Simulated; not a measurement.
Entries from a set of simulations; values are calculated unless marked as measured.

### Structural relaxation of random alloy of the zinc-blende GaAs-GaSb line, x = 0.125 (64 atoms)

The cell holds 64 atoms: 32 Ga, 28 As and 4 Sb. Its edges and angles: a = 11.653 Å, b = 11.674 Å, c = 11.776 Å, α = 89.9°, β = 90.2°, γ = 89.1°. It derives from GaAs (zinc-blende GaAs-GaSb) and GaSb, repeated 2×2×2. zinc-blende GaAs-GaSb: 64 atoms, 4 of 32 As sites given to Sb at random, cell and internal coordinates interpolated linearly between the end members (Vegard's rule), displaced by a Gaussian of 0.02 Å. Lattice constants are starting values near those of PBE; then relaxed.

| Quantity | Value |
| --- | --- |
| method | Kohn-Sham DFT, PBE, PAW (set soft_2), plane waves (and 3 further levels or steps) |
| program | unnamed code |
| settings of one run | cutoff 420 eV, 1×1×1 k-mesh, Fermi-Dirac occupations, smearing width 0.025 eV, threads 4, repeats 1×1×1, PAW set soft 2 |
| cost | 7 runs, 31 min in all on 4 threads of Arm Neoverse V1, shared host (the runs of this entry) |
| notes | One k-point samples the zone, so gaps and level spacings can miss the band edges. The host structure and its lattice constant were typed by rule, without a check against the phase diagram. Only the Γ point is sampled in the main run, in a cell whose shortest periodic width is 12 Å. The levels lack spin–orbit coupling, which is large for the heavy elements here. |
| energy change in the relaxation | -26.83 meV/atom |
| r.m.s. displacement | 0.081 Å |
| largest displacement | 0.21 Å |
| free energy per atom | -4421.5732 eV/atom |
| density | 4.992 g/cm³ |
| pressure | -0.02137 GPa |
| r.m.s. force component | 0.00514 eV/Å |
| spacing of highest filled and lowest empty level | 0.1542 eV |
| wall time of the 7 DFT runs | 31 min |

Relaxation lowers the energy by 26.8 meV/atom and moves atoms by 0.081 Å r.m.s.; the r.m.s. force component goes from 0.42 to 0.0051 eV/Å. Displacements are taken in the final cell, so they leave out its strain. By the final cutoffs no bond was broken or made. The cell grew by 2.2 % in volume.

[Hosts, paths, dates, database ids (printed as entryN), source tags and the programs' standing remarks are cut or masked in the printed files.]
